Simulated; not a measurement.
## 5-layer F-CC-F chair (AA) in a perpendicular field

Wanted: the out-of-plane response of the 5-layer F-CC-F chair (AA). A positive field points along +c.

Program: an electronic-structure code. Level of theory: plane-wave DFT, PBE-D3(BJ), built-in PAW. Results are calculated unless marked as measured.

**1. Set-up**

The cell holds 20 atoms: 10 F and 10 C. Its edges and angles: a = 2.508 Å, b = 2.508 Å, c = 84.233 Å, α = 90.0°, β = 90.0°, γ = 120.0°. Regions: layer 1: F-CC-F chair, 4 atoms (2 F and 2 C); layer 2: F-CC-F chair, 4 atoms (2 F and 2 C); layer 3: F-CC-F chair, 4 atoms (2 F and 2 C); layer 4: F-CC-F chair, 4 atoms (2 F and 2 C); layer 5: F-CC-F chair, 4 atoms (2 F and 2 C). Vacuum lies along c.

**2. Relaxation**

The starting cell is a guess, so the in-plane lattice and the atoms are relaxed first, with the slab cut off from its images along the normal.

File input.yaml:

```yaml
crystal:
  lattice:
    - [2.508, 0.0, 0.0]
    - [-1.254, 2.1719917127, 0.0]
    - [0.0, 0.0, 84.2333333313]
  atoms:
    - { symbol: F, position: [0.6666666667, 0.3333333333, 0.3419074001] }
    - { symbol: C, position: [0.6666666667, 0.3333333333, 0.3576968738] }
    - { symbol: C, position: [0.3333333333, 0.6666666667, 0.3637119114] }
    - { symbol: F, position: [0.3333333333, 0.6666666667, 0.379501385] }
    - { symbol: F, position: [0.6666666667, 0.3333333333, 0.4115552038] }
    - { symbol: C, position: [0.6666666667, 0.3333333333, 0.4273446775] }
    - { symbol: C, position: [0.3333333333, 0.6666666667, 0.4333597151] }
    - { symbol: F, position: [0.3333333333, 0.6666666667, 0.4491491887] }
    - { symbol: F, position: [0.6666666667, 0.3333333333, 0.4812030075] }
    - { symbol: C, position: [0.6666666667, 0.3333333333, 0.4969924812] }
    - { symbol: C, position: [0.3333333333, 0.6666666667, 0.5030075188] }
    - { symbol: F, position: [0.3333333333, 0.6666666667, 0.5187969925] }
    - { symbol: F, position: [0.6666666667, 0.3333333333, 0.5508508113] }
    - { symbol: C, position: [0.6666666667, 0.3333333333, 0.5666402849] }
    - { symbol: C, position: [0.3333333333, 0.6666666667, 0.5726553225] }
    - { symbol: F, position: [0.3333333333, 0.6666666667, 0.5884447962] }
    - { symbol: F, position: [0.6666666667, 0.3333333333, 0.620498615] }
    - { symbol: C, position: [0.6666666667, 0.3333333333, 0.6362880886] }
    - { symbol: C, position: [0.3333333333, 0.6666666667, 0.6423031262] }
    - { symbol: F, position: [0.3333333333, 0.6666666667, 0.6580925999] }
  periodic: [true, true, false]
kpoints:
  mp_grid: { grid: [18, 18, 1] }
hamiltonian:
  xc: pbe
  dispersion: d3bj
scf:
  occupations: { method: fermi_dirac, width: 0.05 }
  convergence: { dr2_threshold: 1.0e-09 }
relax:
  f_tol: 0.004
  max_steps: 90
  cell: {}
output:
  write_potential: true
  write_density: true
  volumetric_format: npy
```

Launch:

```bash
$ dft run input.yaml --threads 4 --pin off --max-ram 8192MiB --backend cpu --events-out ev --progress --plain --runs-dir out
```

Numbers of over 12 decimals in the logs are rounded to 6 here.

The program printed:

```text
Warning: relax.cell: scf.convergence.dr2_threshold = 1e-9 eV is looser than the 1.49031173215e-10 eV advised for a relaxation that steers and ends on the stress (1e-10 eV for each atom of the cell: 20, times the square of relax.cell.stress_2d_tol = 0.05 N/m over 36.6 Å (the atoms' height at the walk's start and 5 Å past either face), 1.365e-2 GPa, over a crystal's default 0.05). What an SCF threshold leaves in a stress goes as its square root, and in the free energy as the threshold itself, and one threshold admits the most on a small cell: [figures from the program's tests cut] Set scf.convergence.dr2_threshold to 1.49031173215e-10 eV or tighter. [rest of the remark cut]
Engine: dft, aarch64-unknown-linux-gnu
Pseudopotentials: kind: paw
Pseudopotential: F, paw, valence charge 7, recommended cutoff 420 eV (normal), F.paw
Pseudopotential: C, paw, valence charge 4, recommended cutoff 420 eV (normal), C.paw
Functional definition: PBE
  parameter kappa = 0.804
  parameter beta = 0.066725
  exchange = pbe_x(kappa = kappa, mu = beta*pi^2/3)
  correlation = pbe_c(beta = beta)
Crystal: 20 atoms, lattice volume = 458.849 Å³
Basis set: ecut = 420 eV, 8975 PW (Γ), exchange–correlation on 36×36×1152 points (8 copies of the dense FFT grid, shifted against one another)
Bands: 75, of which v1, the nominal top of the filled ones, is band 55 counted from 1 (54 counted from 0)
Symmetry: 12 space group operations
Space group: P-3m1 (ITA 164), of the structure as read, at distance tolerance 7.7e-5 Å
k-points: 37 of 324
Non-local potential: F, projectors of the file, l = 0: 2, l = 1: 2, l = 2: 1
Non-local potential: C, projectors of the file, l = 0: 2, l = 1: 2, l = 2: 1
PAW form: soft (Blöchl's): semilocal exchange-correlation on the pseudo side does not see the compensation charge
PAW one-centre angular grid: F, 110 points (default); XC on 64 Gauss nodes
PAW one-centre angular grid: C, 110 points (default); XC on 64 Gauss nodes
Initial density: superposition of atomic densities (neutral atoms: chi_scale 0, normalization atom), corrected by the library's trained network
Initial wavefunctions: pseudopotential atomic-orbital guess
Functional: x = pbe(κ = 0.804, μ = 0.219515), c = pbe(β = 0.066725)
SCF iter   1: F=—  HF=-10582.284944 eV  |F-HF|=—  |Δ(HF+E_count)|=         —  Δρ=5.65e-3  dr2=5.41e-2  ethr=1.77e-3  ⟨swp⟩=10.9  Hψ=18658  notcnv=0  defer=176
preconditioner: auto → Resta (q_TF=auto, 2.150 Å⁻¹)  ε∞=1.9  [insulator: Δε(μ)=3.082 eV  Ē_g=19.504 eV  σ=0.050 eV  W_gap=1.00  n_scr=56 (ndim 8)  ℏωp=18.2 eV  f_vac=0.656  D(μ)=0.00/eV (n_scr^D=0)  ε∞_Penn≈1.9  vacuum switching on, ρ_ref=2.8e-2 e/Å³]
SCF iter   2: F=—  HF=-10582.280894 eV  |F-HF|=—  |Δ(HF+E_count)|=   4.05e-3  Δρ=2.63e-3  dr2=1.22e-2  ethr=4.92e-5  ⟨swp⟩=3.5  Hψ=6989  notcnv=0  defer=521
SCF iter   3: F=—  HF=-10582.282095 eV  |F-HF|=—  |Δ(HF+E_count)|=   1.20e-3  Δρ=9.51e-4  dr2=2.81e-3  ethr=1.11e-5  ⟨swp⟩=2.9  Hψ=5189  notcnv=0  defer=521
SCF iter   4: F=—  HF=-10582.282143 eV  |F-HF|=—  |Δ(HF+E_count)|=   4.81e-5  Δρ=1.38e-4  dr2=4.77e-5  ethr=2.56e-6  ⟨swp⟩=3.0  Hψ=5119  notcnv=0  defer=521
SCF iter   5: F=—  HF=-10582.282483 eV  |F-HF|=—  |Δ(HF+E_count)|=   3.40e-4  Δρ=7.65e-5  dr2=2.50e-5  ethr=4.34e-8  ⟨swp⟩=3.5  Hψ=6055  notcnv=0  defer=521
SCF iter   6: F=—  HF=-10582.282475 eV  |F-HF|=—  |Δ(HF+E_count)|=   8.25e-6  Δρ=2.20e-5  dr2=1.41e-6  ethr=2.27e-8  ⟨swp⟩=2.6  Hψ=4218  notcnv=0  defer=521
SCF iter   7: F=—  HF=-10582.282611 eV  |F-HF|=—  |Δ(HF+E_count)|=   1.36e-4  Δρ=8.42e-6  dr2=1.51e-7  ethr=1.28e-9  ⟨swp⟩=3.2  Hψ=5029  notcnv=0  defer=521
SCF iter   8: F=—  HF=-10582.282611 eV  |F-HF|=—  |Δ(HF+E_count)|=   3.22e-7  Δρ=1.79e-6  dr2=1.02e-8  ethr=1.37e-10  ⟨swp⟩=3.0  Hψ=5364  notcnv=0  defer=521
SCF iter   9: F=—  HF=-10582.282611 eV  |F-HF|=—  |Δ(HF+E_count)|=   2.95e-9  Δρ=6.99e-7  dr2=1.07e-9  ethr=9.30e-12  ⟨swp⟩=3.0  Hψ=5170  notcnv=0  defer=521
SCF iter  10: F=-10582.282611 eV  HF=-10582.282611 eV  |F-HF|=7.21e-9  |Δ(HF+E_count)|=   2.21e-9  Δρ=2.12e-7  dr2=1.91e-10  ethr=1.00e-12  ⟨swp⟩=10.2  Hψ=19187  notcnv=0
SCF 1 converged in 10 iterations: F = -10582.282611 eV  dr2 = 1.91e-10
  greatest PAW one-centre occupation: 0.935 electrons in one spin orbital (limit 2), on the F atom at site 15 (counted from 0), in its partial waves of l = 0
relax step   1: F+E_penalty+E_count = -10582.28261130 eV  Δ(F+E_penalty+E_count) = +0.000e0 eV  max|allowed force component| = 1.754e0 eV/Å  Δτ_max = 0.0000 Å  P = +55.415 N/m  Ω = 458.849 Å³  fix = [c, alpha, beta]  reactions: c +0.000 N/m  (10 SCF iters, accepted)
Crystal: 20 atoms, lattice volume = 480.469 Å³
Basis set: ecut = 420 eV, 9587 PW (Γ), exchange–correlation on 36×36×1152 points (8 copies of the dense FFT grid, shifted against one another)
Initial density: handed on by an earlier stage of this run
Initial wavefunctions: those handed on with the density
iter 1 solved again at ethr=1.92e-4 eV; its pass at ethr=3.10e-3 eV (dr2=2.12e-1 eV) is discarded
SCF iter   1: F=—  HF=-10583.072071 eV  |F-HF|=—  |Δ(HF+E_count)|=         —  Δρ=7.67e-3  dr2=2.15e-1  ethr=1.92e-4  ⟨swp⟩=5.7  Hψ=16603  notcnv=0  defer=68
preconditioner: auto → Resta (q_TF=auto, 2.134 Å⁻¹)  ε∞=1.9  [insulator: Δε(μ)=2.985 eV  Ē_g=18.985 eV  σ=0.050 eV  W_gap=1.00  n_scr=56 (ndim 8)  ℏωp=17.8 eV  f_vac=0.659  D(μ)=0.00/eV (n_scr^D=0)  ε∞_Penn≈1.9  vacuum switching on, ρ_ref=2.6e-2 e/Å³]
SCF iter   2: F=—  HF=-10583.011791 eV  |F-HF|=—  |Δ(HF+E_count)|=   6.03e-2  Δρ=3.47e-3  dr2=2.91e-2  ethr=1.92e-4  ⟨swp⟩=4.5  Hψ=5973  notcnv=0  defer=115
SCF iter   3: F=—  HF=-10583.010355 eV  |F-HF|=—  |Δ(HF+E_count)|=   1.44e-3  Δρ=1.35e-3  dr2=3.80e-3  ethr=2.65e-5  ⟨swp⟩=2.9  Hψ=5923  notcnv=0  defer=207
SCF iter   4: F=—  HF=-10583.009690 eV  |F-HF|=—  |Δ(HF+E_count)|=   6.64e-4  Δρ=3.94e-4  dr2=3.93e-4  ethr=3.46e-6  ⟨swp⟩=3.0  Hψ=5508  notcnv=0  defer=204
SCF iter   5: F=—  HF=-10583.009817 eV  |F-HF|=—  |Δ(HF+E_count)|=   1.27e-4  Δρ=9.81e-5  dr2=3.28e-5  ethr=3.57e-7  ⟨swp⟩=3.2  Hψ=5724  notcnv=0  defer=204
SCF iter   6: F=—  HF=-10583.010080 eV  |F-HF|=—  |Δ(HF+E_count)|=   2.63e-4  Δρ=4.25e-5  dr2=1.01e-5  ethr=2.98e-8  ⟨swp⟩=3.2  Hψ=5546  notcnv=0  defer=204
SCF iter   7: F=—  HF=-10583.010080 eV  |F-HF|=—  |Δ(HF+E_count)|=   3.73e-8  Δρ=1.27e-5  dr2=2.51e-7  ethr=9.21e-9  ⟨swp⟩=2.8  Hψ=4705  notcnv=0  defer=204
SCF iter   8: F=—  HF=-10583.010212 eV  |F-HF|=—  |Δ(HF+E_count)|=   1.31e-4  Δρ=3.64e-6  dr2=3.88e-8  ethr=2.28e-10  ⟨swp⟩=3.0  Hψ=6022  notcnv=0  defer=204
[...]
relax step  13: F+E_penalty+E_count = -10583.24093490 eV  Δ(F+E_penalty+E_count) = +9.423e-4 eV  max|allowed force component| = 2.248e-3 eV/Å  Δτ_max = 0.0007 Å  P = -0.005 N/m  Ω = 492.119 Å³  energy of the carried Pulay correction = -9.260e-3 eV  fix = [c, alpha, beta]  reactions: c -0.000 N/m  (6 SCF iters, accepted)
relax step  14: F+E_penalty+E_count = -10583.25059110 eV  Δ(F+E_penalty+E_count) = -9.656e-3 eV  max|allowed force component| = 2.674e-3 eV/Å  Δτ_max = 0.0000 Å  P = +0.130 N/m  Ω = 492.119 Å³  fix = [c, alpha, beta]  reactions: c +0.000 N/m  stress off target by 1.30e-1 N/m on what of the cell is left free  SCF on the basis re-selected at this cell (its energy is not comparable with the rows above)  (5 SCF iters)
relax step  15: F+E_penalty+E_count = -10583.25035891 eV  Δ(F+E_penalty+E_count) = +2.322e-4 eV  max|allowed force component| = 1.096e-4 eV/Å  Δτ_max = 0.0005 Å  P = +0.003 N/m  Ω = 492.209 Å³  energy of the carried Pulay correction = -2.379e-4 eV  fix = [c, alpha, beta]  reactions: c +0.000 N/m  (6 SCF iters, accepted)
iter 1 solved again at ethr=1.61e-7 eV; its pass at ethr=3.10e-3 eV (dr2=1.77e-4 eV) is discarded
SCF iter   1: F=—  HF=-10583.250190 eV  |F-HF|=—  |Δ(HF+E_count)|=         —  Δρ=2.21e-6  dr2=5.91e-9  ethr=1.61e-7  ⟨swp⟩=6.4  Hψ=30673  notcnv=0  defer=3
eigensolver tolerance schedule: the retry pair's looser diagonalisation over-reported the residual by 29889.92 of it (diagonalisation noise at an unbounded share of the residual, at the tolerance the schedule requests for it); recorded, not acted on — ethr = c·dr2/N_el stays at c = 1.0e-1
SCF iter   2: F=—  HF=-10583.250609 eV  |F-HF|=—  |Δ(HF+E_count)|=   4.19e-4  Δρ=1.11e-6  dr2=2.43e-9  ethr=5.37e-12  ⟨swp⟩=6.2  Hψ=11707  notcnv=0
SCF iter   3: F=-10583.250609 eV  HF=-10583.250609 eV  |F-HF|=2.34e-9  |Δ(HF+E_count)|=   1.16e-9  Δρ=6.50e-7  dr2=5.56e-10  ethr=1.00e-12  ⟨swp⟩=21.2  Hψ=24548  notcnv=0
SCF 16 converged in 3 iterations: F = -10583.250609 eV  dr2 = 5.56e-10
relax step  16: F+E_penalty+E_count = -10583.25060947 eV  Δ(F+E_penalty+E_count) = -2.506e-4 eV  max|allowed force component| = 1.074e-4 eV/Å  Δτ_max = 0.0000 Å  P = +0.006 N/m  Ω = 492.209 Å³  fix = [c, alpha, beta]  reactions: c +0.000 N/m  stress off target by 6.10e-3 N/m on what of the cell is left free  SCF on the basis re-selected at this cell (its energy is not comparable with the rows above)  (3 SCF iters)
basis re-selected at this cell: Δ(F+E_penalty+E_count) = -2.506e-4 eV, ΔP = +0.003 N/m vs the last step (what re-selecting the basis moved, of the pressure what is left beyond the Pulay correction that the steps carried, after the strain that the cell walked since its last selection, with what the two solves' SCF thresholds leave and, on support functions, any second-order correction that the steps lacked; it is no m [...]
WARN: The output density's exchange-correlation potential varies sharply where the density is thin. Do not read a vacuum level from v_tot or v_xc, or from such a field of the output density. On a cell that repeats whose density bears no net charge and no dipole along the vacuum's axis use v_es (v_loc + v_h of the components); under efield.dipole_correction with no amplitude use v_es + v_field, which holds any externa [...]
SCF converged after 3 iterations
Free energy (F): -10583.250609 eV
Harris-Foulkes:  -10583.250609 eV  (|F-HF|=2.34e-9)
Internal energy: -10583.250609 eV  (E = F + TS)
E sigma→0 (E₀):  -10583.250609 eV
Fermi energy:    -6.127485 eV
--- Per-component energies (eV) ---
  E_band       = -1911.844271
  E_kinetic    = 2958.167777
  E_local      = -2115413.370857  (includes V_loc(G=0)·N_el)
  E_nonlocal   = 997.641969
  E_hartree    = 1055938.487666
  E_xc         = -1270.621101
  E_vxc        = -1608.679185  (∫ρ·V_xc dr)
  E_paw        = -2993.711153  (= ΣΔE_a)
  E_vpaw       = -722.600251  (= ΣTr[D̂ρ^β])
  E_aug_tail   = 0.020865  (compensation charges beyond the density's cutoff)
  E_ewald      = 1049201.833151
  E_disp       = -1.698927  (pairwise vdW)
  E_smearing   = -0.000000  (= −TS)
  E_closure    = 0.000000  (closes the sum)
  Σ components = -10583.250609   (vs F -10583.250609, Δ=0.00e0)
--- Forces (eV/Å), atoms counted from 1 ---
  atom   1  F      0.00000000    -0.00000000    -0.00010737
  atom   2  C      0.00000000     0.00000000    -0.00004513
  atom   3  C      0.00000000    -0.00000000    -0.00001071
  atom   4  F      0.00000000     0.00000000     0.00002914
  atom   5  F      0.00000000    -0.00000000    -0.00001786
  atom   6  C      0.00000000     0.00000000     0.00005303
  atom   7  C      0.00000000    -0.00000000     0.00002763
  atom   8  F      0.00000000     0.00000000     0.00004357
  atom   9  F     -0.00000000    -0.00000000     0.00004268
  atom  10  C     -0.00000000     0.00000000     0.00002464
  atom  11  C     -0.00000000    -0.00000000    -0.00002464
  atom  12  F      0.00000000     0.00000000    -0.00004268
  atom  13  F      0.00000000    -0.00000000    -0.00004357
  atom  14  C      0.00000000     0.00000000    -0.00002763
  atom  15  C     -0.00000000    -0.00000000    -0.00005303
  atom  16  F      0.00000000     0.00000000     0.00001786
  atom  17  F      0.00000000    -0.00000000    -0.00002914
  atom  18  C     -0.00000000     0.00000000     0.00001071
  atom  19  C      0.00000000    -0.00000000     0.00004513
  atom  20  F      0.00000000     0.00000000     0.00010737
  max |Σ_I F_I| component: 1.16e-16 eV/Å
--- 2D stress c σ (N/m, compression-positive) ---
        0.006103      -0.000000       0.000000
       -0.000000       0.006103      -0.000000
        0.000000      -0.000000       0.000000
  P = ½ c Tr σ = 0.0061 N/m
--- Band table (eV; the first three rows and the last of 37) ---
  k-point 0: bands = [... 51 lower, -7.6939, -7.6939, -7.6924, -7.6924, -4.6840, -4.5935, -4.4614, -4.3188, ... 16 higher]
  k-point 1: bands = [... 51 lower, -7.7783, -7.7743, -7.7708, -7.7690, -4.5057, -4.4149, -4.2823, -4.1384, ... 16 higher]
  k-point 2: bands = [... 51 lower, -7.9786, -7.9735, -7.9690, -7.9663, -4.0860, -3.9981, -3.8691, -3.7281, ... 16 higher]
  k-point 36: bands = [... 51 lower, -10.7362, -10.7003, -10.6659, -10.6415, 1.2072, 1.2072, 1.2286, 1.2286, ... 16 higher]
  ° read free of the cell's end (the report's vacuum.weakly_bound_levels)
--- Relaxed structure (13 steps of the walk, 13 accepted, 3 SCFs on fresh bases) ---
  F+E_penalty+E_count = -10583.25060947 eV   max|allowed force component| = 1.074e-4 eV/Å   (the final SCF, on the basis selected at the relaxed cell)
  cell:  # Å, volume = 492.2085 Å³
    - [2.597570, 0, 0]
    - [-1.298785, 2.249562, 0]
    - [0, 0, 84.2333333313]
  atoms:
    - { symbol: F, position: [0.666667, 0.333333, 0.339975] }
    - { symbol: C, position: [0.666667, 0.333333, 0.356257] }
    - { symbol: C, position: [0.333333, 0.666667, 0.362100] }
    - { symbol: F, position: [0.333333, 0.666667, 0.378377] }
    - { symbol: F, position: [0.666667, 0.333333, 0.410415] }
    - { symbol: C, position: [0.666667, 0.333333, 0.426692] }
    - { symbol: C, position: [0.333333, 0.666667, 0.432534] }
    - { symbol: F, position: [0.333333, 0.666667, 0.448811] }
    - { symbol: F, position: [0.666667, 0.333333, 0.480802] }
    - { symbol: C, position: [0.666667, 0.333333, 0.497079] }
    - { symbol: C, position: [0.333333, 0.666667, 0.502921] }
    - { symbol: F, position: [0.333333, 0.666667, 0.519198] }
    - { symbol: F, position: [0.666667, 0.333333, 0.551189] }
    - { symbol: C, position: [0.666667, 0.333333, 0.567466] }
    - { symbol: C, position: [0.333333, 0.666667, 0.573308] }
    - { symbol: F, position: [0.333333, 0.666667, 0.589585] }
    - { symbol: F, position: [0.666667, 0.333333, 0.621623] }
    - { symbol: C, position: [0.666667, 0.333333, 0.637900] }
    - { symbol: C, position: [0.333333, 0.666667, 0.643743] }
    - { symbol: F, position: [0.333333, 0.666667, 0.660025] }
```

Elapsed: 7.6 min, on 4 threads of Arm Neoverse V1, shared host; peak memory 1.8 GiB.

The steps of the relaxation:

| step | energy less that of the first step (eV) | largest force component (eV/Å) | volume (Å³) |
| --- | --- | --- | --- |
| 1 | 0.0000 | 1.7544 | 458.85 |
| 2 | -0.7276 | 0.8409 | 480.47 |
| 3 | -0.8288 | 0.1706 | 487.46 |
| 4 | -0.8278 | 0.0207 | 489.39 |
| 5 | -0.8295 | 0.0108 | 488.92 |
| 6 | -0.8305 | 0.0047 | 488.64 |
| 7 | -0.8308 | 0.0086 | 488.57 |
| 8 | -0.8307 | 0.0091 | 488.66 |
| 9 | -0.8305 | 0.0047 | 488.74 |
| 10 | -0.8304 | 0.0014 | 488.76 |
| 11* | -0.9618 | 0.0074 | 488.76 |
| 12 | -0.9593 | 0.0040 | 491.76 |
| 13 | -0.9583 | 0.0022 | 492.12 |
| 14* | -0.9680 | 0.0027 | 492.12 |
| 15 | -0.9677 | 0.0001 | 492.21 |
| 16* | -0.9680 | 0.0001 | 492.21 |

Relaxation steps marked * repeat the geometry before them on a plane-wave basis chosen anew for their cell, so energy and pressure can jump there.

Forces are held to the 12 operations that the run works with; a distortion that breaks them can't arise in this run.

| cell as run | before | after | change |
| --- | --- | --- | --- |
| a (Å) | 2.508 | 2.598 | +3.6 % |
| b (Å) | 2.508 | 2.598 | +3.6 % |

The atoms that moved most (Å, along periodic axes as changes of fractional coordinates times the final cell, across vacuum about the mean position):

| atom | dx | dy | dz | length |
| --- | --- | --- | --- | --- |
| F1 | 0.000 | 0.000 | -0.163 | 0.163 |
| F20 | 0.000 | 0.000 | 0.163 | 0.163 |
| C3 | 0.000 | 0.000 | -0.136 | 0.136 |
| C18 | 0.000 | 0.000 | 0.136 | 0.136 |
| C2 | 0.000 | 0.000 | -0.121 | 0.121 |
| C19 | 0.000 | 0.000 | 0.121 | 0.121 |
| F16 | 0.000 | 0.000 | 0.096 | 0.096 |
| F5 | 0.000 | 0.000 | -0.096 | 0.096 |

Numbers from this step:

* gap on the k-mesh: 3.008 eV

The lattice constant a goes from 2.508 to 2.598 Å.

(Part 1 of 3 ends here.)

[Logs are printed without paths, hosts, clocks, repeated set-up lines and the standing remarks that a program may print on its own settings, such as how far it seeks lower states.]

[Hosts, paths, dates, database ids (printed as entryN), source tags and the programs' standing remarks are cut or masked in the printed files.]

[Maps of the electrostatic potential energy from the program leave out the sawtooth potential of an applied field or a dipole correction, so their vacuum need not be flat; planar profiles and work functions include it.]
